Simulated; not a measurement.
Records of electronic-structure calculations. Some values are withheld and marked by numbers in brackets.

```
! title: Photoemission of Si(111) with Br on 75 % of the top atoms and H on the rest
! method: DFT, PBE, plane-wave PAW, default files, scalar-relativistic
! program: unnamed code
! settings of one run: cutoff 420 eV, 3×3×1 k-mesh, Fermi-Dirac occupations, smearing width 0.02 eV, photon energies (21.2, 100, 1486.7, 5950, 8047.8) eV, gaussian fwhm 0.15 eV, lorentzian fwhm at zero 0.1 eV, lorentzian slope 0.05 eV per eV, sample temperature 77 K, light linear, analyser angle 30 deg from the beam (unpolarised) or the polarisation (linear), emission gaussian fwhm 0.8 eV, emission angle 60 deg from the normal, DOS method Gaussian, spectral half width 0.15 eV, supercell matrix ([2, 0, 0], [0, 2, 0], [0, 0, 1]), paw, dipole on, PAW set soft 2
! cost: 3 runs, 7.8 min in all on 4 threads of Arm Neoverse V2, shared host (the runs of this entry)
! notes: The program’s warnings: xc potential rough in thin density. The affinity uses the Kohn–Sham gap, which is too small, so the true affinity is lower and the true ionisation potential usually higher.
! ionisation potential: [1]
! electron affinity (Kohn–Sham): 4.33 eV (slab's lowest empty level against the upper vacuum)
! Si core shifts among the listed atoms, from the last listed one: -0.03 to +0.64 eV
CELL_PARAMETERS angstrom
7.67918 0.00000 0.00000
3.83959 6.65036 0.00000
0.00000 0.00000 24.77378
ATOMIC_POSITIONS crystal
Br 0.00019 0.00019 0.71795
Br 0.49962 0.00019 0.71795
Br 0.00019 0.49962 0.71795
H 0.50000 0.50000 0.68930
Si 0.00029 0.00029 0.62715
Si 0.49943 0.00029 0.62715
Si 0.00029 0.49943 0.62715
Si 0.50000 0.50000 0.62887
Si 0.83148 0.33426 0.59629
Si 0.33426 0.33426 0.59629
Si 0.83333 0.83333 0.59608
Si 0.33426 0.83148 0.59629
Si 0.83334 0.33333 0.50074
Si 0.33333 0.33333 0.50074
Si 0.83333 0.83333 0.50050
Si 0.33333 0.83334 0.50074
Si 0.16667 0.16667 0.46852
Si 0.66658 0.16683 0.46839
Si 0.16683 0.66658 0.46839
Si 0.66658 0.66658 0.46839
Si 0.16667 0.16667 0.37313
Si 0.66667 0.16667 0.37313
Si 0.16667 0.66667 0.37313
Si 0.66667 0.66667 0.37313
Si 0.00000 0.00000 0.34149
Si 0.50000 0.00000 0.34149
Si 0.00000 0.50000 0.34149
Si 0.50000 0.50000 0.34149
H 0.00000 0.00000 0.28256
H 0.50000 0.00000 0.28256
H 0.00000 0.50000 0.28256
H 0.50000 0.50000 0.28256
```

Q: Give the missing entries.

[1] ionisation potential (Si24H5Br3): 5.39 eV (upper face; lower face 4.62 eV). The valence top of Si(111) with Br on 75 % of the top atoms and H on the rest lies 5.39 eV (upper face; lower face 4.62 eV) below the vacuum and the lowest empty level 4.33 eV below the vacuum of the upper face.

[Logs are printed without paths, hosts, clocks, repeated set-up lines and the standing remarks that a program may print on its own settings, such as how far it seeks lower states.]

[Hosts, paths, dates, database ids (printed as entryN), source tags and the programs' standing remarks are cut or masked in the printed files.]

[Maps of the electrostatic potential energy from the program leave out the sawtooth potential of an applied field or a dipole correction, so their vacuum need not be flat; work functions include it.]
